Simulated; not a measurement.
# Pt(111) film of 3 layers: lattice stability ahead of a resistivity run

The plan: relax Pt(111) film of 3 layers, check its phonons, and, if the lattice is stable, compute its Eliashberg function and ρ(T).

Calculated with an electronic-structure code; DFT PBE, scalar-relativistic, plane waves, PAW.

## (1) Set-up

The cell holds 3 atoms: 3 Pt. Cell: a = 2.772 Å, b = 2.772 Å, c = 15.526 Å, α = 90.0°, β = 90.0°, γ = 120.0°. It derives from Pt. Vacuum lies along c.

## (2) Relaxing cell and atoms

Lattice constant and positions set the bands and the force constants, so the cell is relaxed first.

input.yaml

```yaml
crystal:
  lattice:
    - [2.77186, 0.0, 0.0]
    - [-1.38593, 2.4005, 0.0]
    - [0.0, 0.0, 15.52643]
  atoms:
    - { symbol: Pt, position: [0.0, 0.0, 0.35423477] }
    - { symbol: Pt, position: [0.33333333, 0.66666667, 0.5] }
    - { symbol: Pt, position: [0.66666667, 0.33333333, 0.64576523] }
  periodic: [true, true, false]
kpoints:
  mp_grid: { grid: [12, 12, 1] }
hamiltonian:
  xc: pbe
scf:
  occupations: { method: gaussian, width: 0.1 }
output:
  forces: true
  stress: true
  eigenvalues: true
  write_density: true
  write_potential: true
  elf: true
  volumetric_format: npy
relax:
  adjacent_minimum: "off"
  f_tol: 0.005
  max_steps: 80
  cell: { stress_2d_tol: 0.02 }
```

On the command line:

```console
dft run input.yaml --threads 4 --pin off --max-ram 16384MiB --backend cpu --events-out ev --progress --plain --runs-dir out
```

Numbers of over 12 decimals in the logs are rounded to 6 here.

Output:

```text
Warning: crystal.periodic: the lattice vector that does not repeat stood 0.000° off the slab's normal, 15.526 Å along it as the deck builds it. The run solves the slab on a vector along the normal, 32.853 Å long, with every atom where it was (on the deck's vector they left 11.00 Å outside them, and the widest stretch free of ions among them is 2.26 Å). A fractional position that the run reports is one of the run's ce [...]
crystal.periodic: the lattice vector that does not repeat stood 0.000° off the slab's normal, 15.526 Å along it as the deck builds it. The run solves the slab on a vector along the normal, 32.853 Å long, with every atom where it was (on the deck's vector they left 11.00 Å outside them, and the widest stretch free of ions among them is 2.26 Å). A fractional position that the run reports is one of the run's cell, which [...]
Engine: dft, aarch64-unknown-linux-gnu
Pseudopotentials: kind: paw
Pseudopotential: Pt, paw, valence charge 18, recommended cutoff 420 eV (normal), Pt.paw
Functional definition: PBE
  parameter kappa = 0.804
  parameter beta = 0.066725
  exchange = pbe_x(kappa = kappa, mu = beta*pi^2/3)
  correlation = pbe_c(beta = beta)
Crystal: 3 atoms, lattice volume = 218.598 Å³
Basis set: ecut = 420 eV, 4321 PW (Γ), exchange–correlation on 40×40×450 points (8 copies of the dense FFT grid, shifted against one another)
Bands: 33, of which v1, the nominal top of the filled ones, is band 27 counted from 1 (26 counted from 0)
Symmetry: 12 space group operations
Space group: P-3m1 (ITA 164), of the structure as read, at distance tolerance 6.0e-5 Å
k-points: 19 of 144
Non-local potential: Pt, projectors of the file, l = 0: 3, l = 1: 2, l = 2: 2, l = 3: 1
PAW form: soft (Blöchl's): semilocal exchange-correlation on the pseudo side does not see the compensation charge
PAW one-centre angular grid: Pt, 590 points (default); XC on 64 Gauss nodes
Initial density: superposition of atomic densities (neutral atoms: chi_scale 0, normalization atom), corrected by the library's trained network
Initial wavefunctions: pseudopotential atomic-orbital guess
Functional: x = pbe(κ = 0.804, μ = 0.219515), c = pbe(β = 0.066725)
SCF iter   1: F=—  HF=-37567.819828 eV  |F-HF|=—  |Δ(HF+E_count)|=         —  Δρ=7.63e-3  dr2=2.39e-1  ethr=1.77e-3  ⟨swp⟩=14.1  Hψ=4813  notcnv=0
preconditioner: auto → LDOS  [metal: Δε(μ)=0.017 eV  Ē_g=7.473 eV  σ=0.100 eV  W_gap=0.09  n_scr=22 (ndim 8)  ℏωp=13.8 eV  f_vac=0.741  D(μ)=6.53/eV (n_scr^D=24)  β→1.0]
SCF iter   2: F=—  HF=-37567.813493 eV  |F-HF|=—  |Δ(HF+E_count)|=   6.34e-3  Δρ=4.16e-3  dr2=4.19e-2  ethr=4.42e-4  ⟨swp⟩=4.0  Hψ=1444  notcnv=0  defer=16
SCF iter   3: F=—  HF=-37567.808405 eV  |F-HF|=—  |Δ(HF+E_count)|=   5.09e-3  Δρ=1.69e-3  dr2=3.91e-2  ethr=7.76e-5  ⟨swp⟩=3.6  Hψ=1456  notcnv=0  defer=16
SCF iter   4: F=—  HF=-37567.806116 eV  |F-HF|=—  |Δ(HF+E_count)|=   2.29e-3  Δρ=1.16e-3  dr2=1.44e-2  ethr=7.24e-5  ⟨swp⟩=1.3  Hψ=663  notcnv=0  defer=16
SCF iter   5: F=—  HF=-37567.805984 eV  |F-HF|=—  |Δ(HF+E_count)|=   1.32e-4  Δρ=4.76e-4  dr2=8.49e-4  ethr=2.67e-5  ⟨swp⟩=2.9  Hψ=994  notcnv=0  defer=16
SCF iter   6: F=—  HF=-37567.805942 eV  |F-HF|=—  |Δ(HF+E_count)|=   4.21e-5  Δρ=2.27e-4  dr2=4.07e-4  ethr=1.57e-6  ⟨swp⟩=3.6  Hψ=1370  notcnv=0  defer=16
SCF iter   7: F=—  HF=-37567.805925 eV  |F-HF|=—  |Δ(HF+E_count)|=   1.75e-5  Δρ=7.87e-5  dr2=5.72e-5  ethr=7.54e-7  ⟨swp⟩=1.5  Hψ=719  notcnv=0  defer=16
SCF iter   8: F=—  HF=-37567.805916 eV  |F-HF|=—  |Δ(HF+E_count)|=   8.72e-6  Δρ=8.69e-5  dr2=6.37e-5  ethr=1.06e-7  ⟨swp⟩=3.6  Hψ=1482  notcnv=0  defer=14
SCF iter   9: F=—  HF=-37567.805904 eV  |F-HF|=—  |Δ(HF+E_count)|=   1.20e-5  Δρ=8.49e-6  dr2=1.94e-7  ethr=1.06e-7  ⟨swp⟩=2.8  Hψ=1063  notcnv=0  defer=14
SCF iter  10: F=—  HF=-37567.805904 eV  |F-HF|=—  |Δ(HF+E_count)|=   2.29e-7  Δρ=6.88e-6  dr2=1.05e-7  ethr=1.85e-10  ⟨swp⟩=28.4  Hψ=8169  notcnv=0
SCF iter  11: F=-37567.805904 eV  HF=-37567.805904 eV  |F-HF|=2.28e-8  |Δ(HF+E_count)|=   4.26e-9  Δρ=2.49e-6  dr2=3.70e-8  ethr=1.85e-10  ⟨swp⟩=15.6  Hψ=5804  notcnv=0
SCF 1 converged in 11 iterations: F = -37567.805904 eV  dr2 = 3.70e-8
  greatest PAW one-centre occupation: 1.000 electrons in one spin orbital (limit 2), on the Pt atom at site 1 (counted from 0), in its partial waves of l = 0
relax step   1: F+E_penalty+E_count = -37567.80590418 eV  Δ(F+E_penalty+E_count) = +0.000e0 eV  max|allowed force component| = 5.329e-1 eV/Å  Δτ_max = 0.0000 Å  P = -4.737 N/m  Ω = 218.598 Å³  fix = [c, alpha, beta]  reactions: c -0.000 N/m  (11 SCF iters, dr2 threshold 1.00e-7 eV, accepted)
Crystal: 3 atoms, lattice volume = 206.675 Å³
Basis set: ecut = 420 eV, 4111 PW (Γ), exchange–correlation on 40×40×450 points (8 copies of the dense FFT grid, shifted against one another)
Initial density: handed on by an earlier stage of this run
Initial wavefunctions: those handed on with the density
iter 1 solved again at ethr=3.30e-4 eV; its pass at ethr=3.10e-3 eV (dr2=1.78e-1 eV) is discarded
SCF iter   1: F=—  HF=-37567.984813 eV  |F-HF|=—  |Δ(HF+E_count)|=         —  Δρ=1.43e-2  dr2=1.81e-1  ethr=3.30e-4  ⟨swp⟩=2.7  Hψ=5313  notcnv=0
preconditioner: auto → LDOS  [metal: Δε(μ)=0.048 eV  Ē_g=7.677 eV  σ=0.100 eV  W_gap=0.26  n_scr=22 (ndim 8)  ℏωp=14.1 eV  f_vac=0.730  D(μ)=4.38/eV (n_scr^D=20)  β→1.0]
SCF iter   2: F=—  HF=-37567.992333 eV  |F-HF|=—  |Δ(HF+E_count)|=   7.52e-3  Δρ=7.40e-3  dr2=2.51e-1  ethr=3.30e-4  ⟨swp⟩=3.3  Hψ=1540  notcnv=0
SCF iter   3: F=—  HF=-37567.938050 eV  |F-HF|=—  |Δ(HF+E_count)|=   5.43e-2  Δρ=2.15e-3  dr2=1.31e-2  ethr=3.30e-4  ⟨swp⟩=3.2  Hψ=1494  notcnv=0  defer=4
SCF iter   4: F=—  HF=-37567.937474 eV  |F-HF|=—  |Δ(HF+E_count)|=   5.75e-4  Δρ=7.06e-4  dr2=4.26e-3  ethr=2.43e-5  ⟨swp⟩=3.2  Hψ=1407  notcnv=0  defer=6
SCF iter   5: F=—  HF=-37567.937317 eV  |F-HF|=—  |Δ(HF+E_count)|=   1.57e-4  Δρ=3.68e-4  dr2=1.61e-3  ethr=7.89e-6  ⟨swp⟩=1.9  Hψ=813  notcnv=0  defer=6
SCF iter   6: F=—  HF=-37567.937251 eV  |F-HF|=—  |Δ(HF+E_count)|=   6.58e-5  Δρ=1.20e-4  dr2=1.45e-4  ethr=2.98e-6  ⟨swp⟩=2.0  Hψ=804  notcnv=0  defer=6
SCF iter   7: F=—  HF=-37567.937228 eV  |F-HF|=—  |Δ(HF+E_count)|=   2.35e-5  Δρ=3.38e-5  dr2=1.79e-6  ethr=2.68e-7  ⟨swp⟩=2.9  Hψ=1200  notcnv=0  defer=6
iter 8 did not close the SCF: its close was put off until two iterations running show no level that it waits for move by more than its bar (scf_convergence_deferred on its scf_iter line)
SCF iter   8: F=-37567.937229 eV  HF=-37567.937229 eV  |F-HF|=4.66e-8  |Δ(HF+E_count)|=   1.52e-6  Δρ=8.59e-6  dr2=1.65e-7  ethr=5.56e-10  ⟨swp⟩=28.1  Hψ=8690  notcnv=0
[...]
SCF iter   3: F=—  HF=-37567.944228 eV  |F-HF|=—  |Δ(HF+E_count)|=   3.41e-3  Δρ=3.67e-4  dr2=2.47e-4  ethr=1.55e-5  ⟨swp⟩=3.3  Hψ=1362  notcnv=0
SCF iter   4: F=—  HF=-37567.944244 eV  |F-HF|=—  |Δ(HF+E_count)|=   1.59e-5  Δρ=8.95e-5  dr2=1.69e-5  ethr=4.57e-7  ⟨swp⟩=3.2  Hψ=1438  notcnv=0
SCF iter   5: F=—  HF=-37567.944243 eV  |F-HF|=—  |Δ(HF+E_count)|=   4.54e-7  Δρ=2.17e-5  dr2=2.79e-6  ethr=3.14e-8  ⟨swp⟩=3.0  Hψ=1311  notcnv=0
SCF iter   6: F=—  HF=-37567.944244 eV  |F-HF|=—  |Δ(HF+E_count)|=   3.63e-7  Δρ=7.11e-6  dr2=4.68e-7  ethr=5.17e-9  ⟨swp⟩=2.2  Hψ=935  notcnv=0
SCF iter   7: F=-37567.944244 eV  HF=-37567.944244 eV  |F-HF|=3.16e-9  |Δ(HF+E_count)|=   1.04e-8  Δρ=4.02e-6  dr2=8.34e-8  ethr=5.56e-10  ⟨swp⟩=23.0  Hψ=7665  notcnv=0
SCF 3 converged in 7 iterations: F = -37567.944244 eV  dr2 = 8.34e-8
relax step   3: F+E_penalty+E_count = -37567.94424377 eV  Δ(F+E_penalty+E_count) = -7.014e-3 eV  max|allowed force component| = 1.154e-3 eV/Å  Δτ_max = 0.0414 Å  P = -0.204 N/m  Ω = 208.178 Å³  energy of the carried Pulay correction = +1.141e-3 eV  fix = [c, alpha, beta]  reactions: c -0.000 N/m  (7 SCF iters, dr2 threshold 3.00e-7 eV, accepted)
[...]
relax step   4: F+E_penalty+E_count = -37567.94430602 eV  Δ(F+E_penalty+E_count) = -6.225e-5 eV  max|allowed force component| = 4.517e-3 eV/Å  Δτ_max = 0.0010 Å  P = +0.117 N/m  Ω = 207.890 Å³  energy of the carried Pulay correction = +1.173e-3 eV  fix = [c, alpha, beta]  reactions: c +0.000 N/m  (6 SCF iters, dr2 threshold 4.95e-8 eV, accepted)
[...]
relax step   5: F+E_penalty+E_count = -37567.94430766 eV  Δ(F+E_penalty+E_count) = -1.637e-6 eV  max|allowed force component| = 1.929e-5 eV/Å  Δτ_max = 0.0004 Å  P = +0.001 N/m  Ω = 207.974 Å³  energy of the carried Pulay correction = +1.164e-3 eV  fix = [c, alpha, beta]  reactions: c +0.000 N/m  (5 SCF iters, dr2 threshold 1.62e-8 eV, accepted)
[...]
relax step   6: F+E_penalty+E_count = -37567.94296197 eV  Δ(F+E_penalty+E_count) = +1.346e-3 eV  max|allowed force component| = 3.918e-5 eV/Å  Δτ_max = 0.0000 Å  P = +0.021 N/m  Ω = 207.974 Å³  fix = [c, alpha, beta]  reactions: c +0.000 N/m  stress off target by 2.08e-2 N/m on what of the cell is left free  SCF on the basis re-selected at this cell (its energy is not comparable with the rows above)  (10 SCF iters)
[...]
relax step   7: F+E_penalty+E_count = -37567.94295998 eV  Δ(F+E_penalty+E_count) = +1.987e-6 eV  max|allowed force component| = 1.009e-5 eV/Å  Δτ_max = 0.0001 Å  P = +0.000 N/m  Ω = 207.993 Å³  energy of the carried Pulay correction = -2.370e-6 eV  fix = [c, alpha, beta]  reactions: c +0.000 N/m  (6 SCF iters, dr2 threshold 5.13e-10 eV, accepted)
iter 1 solved again at ethr=1.48e-6 eV; its pass at ethr=3.10e-3 eV (dr2=8.02e-4 eV) is discarded
SCF iter   1: F=—  HF=-37567.942963 eV  |F-HF|=—  |Δ(HF+E_count)|=         —  Δρ=7.58e-6  dr2=2.22e-8  ethr=1.48e-6  ⟨swp⟩=5.3  Hψ=7343  notcnv=0
eigensolver tolerance schedule: the retry pair's looser diagonalisation over-reported the residual by 36021.73 of it (diagonalisation noise at an unbounded share of the residual, at the tolerance the schedule requests for it); recorded, not acted on — ethr = c·dr2/N_el stays at c = 1.0e-1
preconditioner: auto → LDOS  [metal: Δε(μ)=0.029 eV  Ē_g=7.707 eV  σ=0.100 eV  W_gap=0.16  n_scr=22 (ndim 8)  ℏωp=14.1 eV  f_vac=0.734  D(μ)=4.87/eV (n_scr^D=20)  β→1.0]
SCF iter   2: F=—  HF=-37567.942961 eV  |F-HF|=—  |Δ(HF+E_count)|=   1.71e-6  Δρ=6.23e-6  dr2=4.95e-8  ethr=4.12e-11  ⟨swp⟩=7.9  Hψ=3323  notcnv=0
SCF iter   3: F=—  HF=-37567.942961 eV  |F-HF|=—  |Δ(HF+E_count)|=   8.78e-9  Δρ=2.96e-6  dr2=6.26e-9  ethr=4.12e-11  ⟨swp⟩=3.2  Hψ=1228  notcnv=0
SCF iter   4: F=—  HF=-37567.942960 eV  |F-HF|=—  |Δ(HF+E_count)|=   8.79e-7  Δρ=1.96e-6  dr2=3.50e-9  ethr=1.16e-11  ⟨swp⟩=3.3  Hψ=1251  notcnv=0
SCF iter   5: F=—  HF=-37567.942961 eV  |F-HF|=—  |Δ(HF+E_count)|=   7.22e-7  Δρ=8.03e-7  dr2=5.69e-10  ethr=6.49e-12  ⟨swp⟩=3.3  Hψ=1186  notcnv=0
SCF iter   6: F=—  HF=-37567.942961 eV  |F-HF|=—  |Δ(HF+E_count)|=   1.46e-7  Δρ=1.19e-7  dr2=1.47e-11  ethr=1.05e-12  ⟨swp⟩=3.5  Hψ=1471  notcnv=0
SCF iter   7: F=—  HF=-37567.942961 eV  |F-HF|=—  |Δ(HF+E_count)|=   1.01e-8  Δρ=3.80e-8  dr2=2.57e-12  ethr=1.00e-12  ⟨swp⟩=1.7  Hψ=791  notcnv=0
SCF iter   8: F=-37567.942961 eV  HF=-37567.942961 eV  |F-HF|=7.71e-10  |Δ(HF+E_count)|=  8.73e-10  Δρ=2.40e-8  dr2=6.12e-13  ethr=1.00e-12  ⟨swp⟩=15.9  Hψ=4571  notcnv=0
SCF 8 converged in 8 iterations: F = -37567.942961 eV  dr2 = 6.12e-13
relax step   8: F+E_penalty+E_count = -37567.94296079 eV  Δ(F+E_penalty+E_count) = -8.113e-7 eV  max|allowed force component| = 1.047e-5 eV/Å  Δτ_max = 0.0000 Å  P = +0.000 N/m  Ω = 207.993 Å³  fix = [c, alpha, beta]  reactions: c +0.000 N/m  stress off target by 3.55e-4 N/m on what of the cell is left free  SCF on the basis re-selected at this cell (its energy is not comparable with the rows above)  (8 SCF iters)
basis re-selected at this cell: Δ(F+E_penalty+E_count) = -8.113e-7 eV, ΔP = -0.000 N/m vs the last step (what re-selecting the basis moved, of the pressure what is left beyond the Pulay correction that the steps carried, after the strain that the cell walked since its last selection, with what the two solves' SCF thresholds leave and, on support functions, any second-order correction that the steps lacked; it is no m [...]
SCF converged after 8 iterations
Free energy (F): -37567.942961 eV
Harris-Foulkes:  -37567.942961 eV  (|F-HF|=7.71e-10)
Internal energy: -37567.918598 eV  (E = F + TS)
E sigma→0 (E₀):  -37567.930779 eV
Entropy (-TS):   -0.024363 eV (-8.121 meV/atom)
Fermi energy:    -5.896955 eV
--- Per-component energies (eV) ---
  E_band       = -1940.698918
  E_kinetic    = 1910.949415
  E_local      = -250148.209862  (includes V_loc(G=0)·N_el)
  E_nonlocal   = 600.037954
  E_hartree    = 123734.459416
  E_xc         = -783.688761
  E_vxc        = -906.136127  (∫ρ·V_xc dr)
  E_paw        = -28362.283970  (= ΣΔE_a)
  E_vpaw       = -866.259746  (= ΣTr[D̂ρ^β])
  E_aug_tail   = 0.000573  (compensation charges beyond the density's cutoff)
  E_ewald      = 115480.816637
  E_smearing   = -0.024363  (= −TS)
  E_closure    = 0.000000  (closes the sum)
  Σ components = -37567.942961   (vs F -37567.942961, Δ=0.00e0)
--- Forces (eV/Å), atoms counted from 1 ---
  atom   1  Pt     0.00000000     0.00000000     0.00001047
  atom   2  Pt    -0.00000000     0.00000000     0.00000000
  atom   3  Pt    -0.00000000    -0.00000000    -0.00001047
  max |Σ_I F_I| component: 4.63e-18 eV/Å
--- 2D stress c σ (N/m, compression-positive) ---
        0.000355       0.000000      -0.000000
        0.000000       0.000355       0.000000
       -0.000000       0.000000       0.000000
  P = ½ c Tr σ = 0.0004 N/m
--- Band table (eV; the first three rows and the last of 19) ---
  k-point 0: bands = [... 23 lower, -7.0134, -7.0134, -6.7193, -6.2510, -6.2510, -5.8399, -5.8399, -5.3363, ... 2 higher]
  k-point 1: bands = [... 23 lower, -7.3259, -7.1063, -7.0442, -6.7060, -6.2830, -5.8471, -5.6917, -4.2028, ... 2 higher]
  k-point 2: bands = [... 23 lower, -7.9573, -7.7051, -7.2802, -6.8555, -6.3869, -5.8707, -5.0099, -2.7377, ... 2 higher]
  k-point 18: bands = [... 23 lower, -7.8468, -6.3141, -6.3141, -6.2266, -0.2767, 0.0090, 0.0090, 1.9742, ... 2 higher]
--- Relaxed structure (6 steps of the walk, 6 accepted, 2 SCFs on fresh bases) ---
  F+E_penalty+E_count = -37567.94296079 eV   max|allowed force component| = 1.047e-5 eV/Å   (the final SCF, on the basis selected at the relaxed cell)
  cell:  # Å, volume = 207.9931 Å³
    - [2.703788, 0.0, 0]
    - [-1.351894, 2.341549, 0]
    - [0, 0, 32.852855]
  atoms:
    - { symbol: Pt, position: [-4.0531554799803984e-18, 0, 0.162793] }
    - { symbol: Pt, position: [0.333333, 0.666667, 0.236303] }
    - { symbol: Pt, position: [0.666667, 0.333333, 0.309812] }
```

Run time: 24 s. Hardware: 4 threads of Arm Neoverse V1, shared host; peak memory 0.58 GiB.

Step by step:

| step | energy less that of the first step (eV) | largest force component (eV/Å) | volume (Å³) |
| --- | --- | --- | --- |
| 1 | 0.0000 | 0.5329 | 218.60 |
| 2 | -0.1313 | 0.1653 | 206.68 |
| 3 | -0.1383 | 0.0012 | 208.18 |
| 4 | -0.1384 | 0.0045 | 207.89 |
| 5 | -0.1384 | 0.0000 | 207.97 |
| 6* | -0.1371 | 0.0000 | 207.97 |
| 7 | -0.1371 | 0.0000 | 207.99 |
| 8* | -0.1371 | 0.0000 | 207.99 |

Relaxation steps marked * repeat the geometry before them on a plane-wave basis chosen anew for their cell, so energy and pressure can jump there.

The run keeps the 12 symmetry operations that it works with, so distortions that break them were not tested.

| cell as run | before | after | change |
| --- | --- | --- | --- |
| a (Å) | 2.772 | 2.704 | -2.5 % |
| b (Å) | 2.772 | 2.704 | -2.5 % |

The atoms that moved most (Å, along periodic axes as changes of fractional coordinates times the final cell, across vacuum about the mean position):

| atom | dx | dy | dz | length |
| --- | --- | --- | --- | --- |
| Pt3 | 0.000 | 0.000 | 0.152 | 0.152 |
| Pt1 | 0.000 | 0.000 | -0.152 | 0.152 |

Final coordinates:

```xyz
3
Lattice="2.7038 0.0000 0.0000 -1.3519 2.3415 0.0000 0.0000 0.0000 32.8529" Properties=species:S:1:pos:R:3
Pt    0.0000    0.0000    5.3482
Pt    0.0000    1.5610    7.7632
Pt    1.3519    0.7805   10.1782
```

This step gave:

```yaml
metallic_on_mesh: yes
gap_on_the_k_mesh: 0 eV
```

Electrostatic potential energy in the ca plane at fractional y = 0.000, with atoms of Pt within 0.2 Å of it. With pseudopotentials it is smooth inside the atoms' cores, unlike the true potential.

Ten even steps from '0' (-62 eV) to '9' (0 eV), each cell a mean:
```
99999999999961000689988999998999999999999999
99999999999984113799878899887899999999999999
99999999999997667898756899865689999999999999
99999999999999888998534788743589999999999999
99999999999998778998645788754689999999999999
99999999999986325898767899877789999999999999
99999999999972001689888999988899999999999999
99999999999950000589999999999999999999999999
```
Columns run along c (16.0 Å, from fractional 0.00 to 0.49 of the cell; values clipped at the 3rd and 97th percentile), rows up along a (2.7 Å). Atoms in or near the plane, at fractional coordinates: Pt at (0.16, 0.00).

Valence density in the ca plane at fractional y = 0.000, with atoms of Pt within 0.2 Å of it. It is the smooth field of the valence electrons, not physical close to the nuclei.

Ten steps, logarithmic in the rise over the least value, from '0' (0 e/Å³) to '9' (11 e/Å³), each cell a mean:
```
00000000000258998532232211223221000000000000
00000000000136886422343322234321000000000000
00000000000124554323455322355431000000000000
00000000000122333223566433456532000000000000
00000000000123443223565433456532000000000000
00000000000135675323444322344421000000000000
00000000000247997532333222233321000000000000
00000000000258998532222211222221000000000000
```
Columns run along c (16.0 Å, from fractional 0.00 to 0.49 of the cell), rows up along a (2.7 Å). Atoms in or near the plane, at fractional coordinates: Pt at (0.16, 0.00).

ELF in the ca plane at fractional y = 0.000, with atoms of Pt within 0.2 Å of it. It is the smooth field of the valence electrons, not physical close to the nuclei.

Ten even steps from '0' (0.00) to '9' (0.68), each cell a mean:
```
00000000012358998533333222234433100000000000
00000000012347887433344322334433210000000000
00000000001344554333455433445543210000000000
00000000001234443334666433456643210000000000
00000000001234443334565433456543210000000000
00000000012345775433444333344443210000000000
00000000012358998533333322334433210000000000
00000000012469999633333211234433100000000000
```
Columns run along c (16.0 Å, from fractional 0.00 to 0.49 of the cell), rows up along a (2.7 Å). Atoms in or near the plane, at fractional coordinates: Pt at (0.16, 0.00).

[end of part 1 of 3]

[Logs are printed without paths, hosts, clocks, repeated set-up lines and the standing remarks that a program may print on its own settings, such as how far it seeks lower states.]

[Hosts, paths, dates, database ids (printed as entryN), source tags and the programs' standing remarks are cut or masked in the printed files.]
